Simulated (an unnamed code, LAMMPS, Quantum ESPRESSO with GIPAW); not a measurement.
# Si4K8O12: predicting 29Si, 17O and 39K parameters site by site

The model is a silicate glass of 24 atoms, Si4K8O12, relaxed by DFT.

| atom | surroundings | further | mean bond (Å) | bridge angle (°) |
| --- | --- | --- | --- | --- |
| Si1 | Q2 | next 2 Si | 1.656 | 144 |
| Si2 | Q2 | next 2 Si | 1.656 | 134 |
| Si3 | Q1 | next 1 Si | 1.663 | 155 |
| Si4 | Q3 | next 3 Si | 1.651 | 142 |
| K5 | K[6] | - | 2.924 | - |
| K6 | K[5] | - | 2.751 | - |
| K7 | K[6] | - | 2.851 | - |
| K8 | K[5] | - | 2.842 | - |
| K9 | K[5] | - | 2.880 | - |
| K10 | K[6] | - | 2.881 | - |
| K11 | K[5] | - | 2.807 | - |
| K12 | K[5] | - | 2.811 | - |
| O13 | non-bridging Si-O | near 5 K | 1.630 | - |
| O14 | bridging Si-O-Si | near 4 K | 1.694 | 155 |
| O15 | non-bridging Si-O | near 4 K | 1.637 | - |
| O16 | non-bridging Si-O | near 3 K | 1.598 | - |
| O17 | non-bridging Si-O | near 5 K | 1.632 | - |
| O18 | non-bridging Si-O | near 3 K | 1.598 | - |
| O19 | non-bridging Si-O | near 5 K | 1.627 | - |
| O20 | non-bridging Si-O | near 5 K | 1.651 | - |
| O21 | bridging Si-O-Si | near 2 K | 1.688 | 142 |
| O22 | bridging Si-O-Si | near 2 K | 1.684 | 146 |
| O23 | bridging Si-O-Si | near 2 K | 1.692 | 125 |
| O24 | non-bridging Si-O | near 3 K | 1.616 | - |

Estimate the calculated NMR parameters of the sites listed (PBE; shieldings by GIPAW, field gradients by a separate PAW run).

Shifts follow from reference lines fitted to measured solids with this functional and these files. 29Si: δ = (307.6 − σ) / 1.246, zero at TMS, fitted to 11 measured sites in Al2Si2O5(OH)4, Al2SiO5, BaSiO3, Li2Si2O5, LiAlSi2O6, Mg3Si4O10(OH)2, Na2Si2O5, SiO2 and SrLi2SiO4 and others, with a scatter of 1.4 ppm (standard error over the points kept). Those crystals were relaxed in atoms and cell by the unnamed code on the PAW set used for this model (soft_1). The σ that goes into the line is σ_iso plus the shape term of a spherical sample, 7.6 ppm here. The silicon line rests on four-coordinate oxides alone.

σ_iso holds no macroscopic shape term. C_Q is for 17O and 39K.

| atom | σ_iso (ppm) | span (ppm) | δ_iso (ppm) | C_Q (MHz) | η_Q |
| --- | --- | --- | --- | --- | --- |
| Si1 | 403.0 | 133.4 | -82.7 | - | - |
| Si2 | 400.0 | 127.6 | -80.2 | - | - |
| Si3 | 388.2 | 102.5 | -70.8 | - | - |
| Si4 | 413.6 | 107.7 | -91.1 | - | - |
| K5 | 1164.8 | 96.7 | - | 7.34 | 0.55 |
| K6 | 1155.4 | 41.9 | - | -3.00 | 0.69 |
| K7 | 1148.5 | 75.4 | - | -5.43 | 0.45 |
| K8 | 1177.2 | 94.5 | - | -5.18 | 0.75 |
| K9 | 1179.4 | 64.3 | - | 5.68 | 0.54 |
| K10 | 1171.7 | 37.3 | - | -3.21 | 0.92 |
| K11 | 1155.1 | 121.1 | - | -8.54 | 0.46 |
| K12 | 1158.2 | 67.9 | - | -4.58 | 0.60 |
| O13 | 138.4 | 17.9 | - | -2.97 | 0.23 |
| O14 | 174.8 | 76.2 | - | -5.73 | 0.16 |
| O15 | 132.3 | 50.7 | - | -2.70 | 0.36 |
| O16 | 124.3 | 41.6 | - | -2.93 | 0.29 |
| O17 | 140.1 | 42.8 | - | -2.60 | 0.42 |
| O18 | 152.5 | 55.3 | - | -2.91 | 0.11 |
| O19 | 161.3 | 21.3 | - | -2.65 | 0.17 |
| O20 | 131.9 | 58.7 | - | -2.95 | 0.44 |
| O21 | 166.6 | 54.0 | - | -5.25 | 0.25 |
| O22 | 177.9 | 66.8 | - | -5.71 | 0.19 |
| O23 | 173.1 | 70.7 | - | -4.75 | 0.51 |
| O24 | 133.9 | 59.0 | - | -2.93 | 0.14 |

The mean 29Si shift falls with the number of bridging anions, by 10 to 11 ppm per bridge from Q1 to Q3, the order on which Qn assignments rest, though with so few atoms angles weigh in as well. Non-bridging oxygens have smaller couplings than bridging ones (mean P_Q 2.9 against 5.4 MHz), as their bonds to the modifiers are more ionic. The 39K classes overlap, and bond length explains only part of their spread (correlation with the shift (read from the shieldings) -0.49 over 8 atoms). Over the 5 sites of class K[5], σ_iso rises with the mean bond length, by 2.2 ppm for each 0.01 Å (correlation +0.86; few points, so a rough guide). The shares of structural units belong to this one small cell, cooled at 20 K/ps, and are not those of a real glass; strain and the lack of motion tend to raise C_Q of tetrahedral and modifier sites. In tests on four oxide crystals this set-up gave field gradients 4 to 9 % above those of a second PAW code at oxygen, and 6 % below at Al in corundum. The k mesh (2×2×2, shifted) is coarse and was not converged for this cell.

Measured cost of this study's runs, whether or not they are used above (PBE, K2SiO3, 24 atoms, k-mesh 2×2×2), on shared hosts:

| program | run | cutoff | hardware | wall time |
| --- | --- | --- | --- | --- |
| unnamed code | SCF and fields at the nuclei | 420 eV | 4 threads of Arm Neoverse V1 | 11 s |

Each time is that of one step. Some steps read the files of earlier runs, which need not all be listed here.

[Hosts, paths, dates, database ids (printed as entryN), source tags and the programs' standing remarks are cut or masked in the printed files.]

[Where a shifted k mesh is named, it is that of the shielding runs; field gradients and relaxations by the unnamed code can have run on the unshifted mesh.]

[This study's Quantum ESPRESSO runs used a patched development version (8.0dev).]
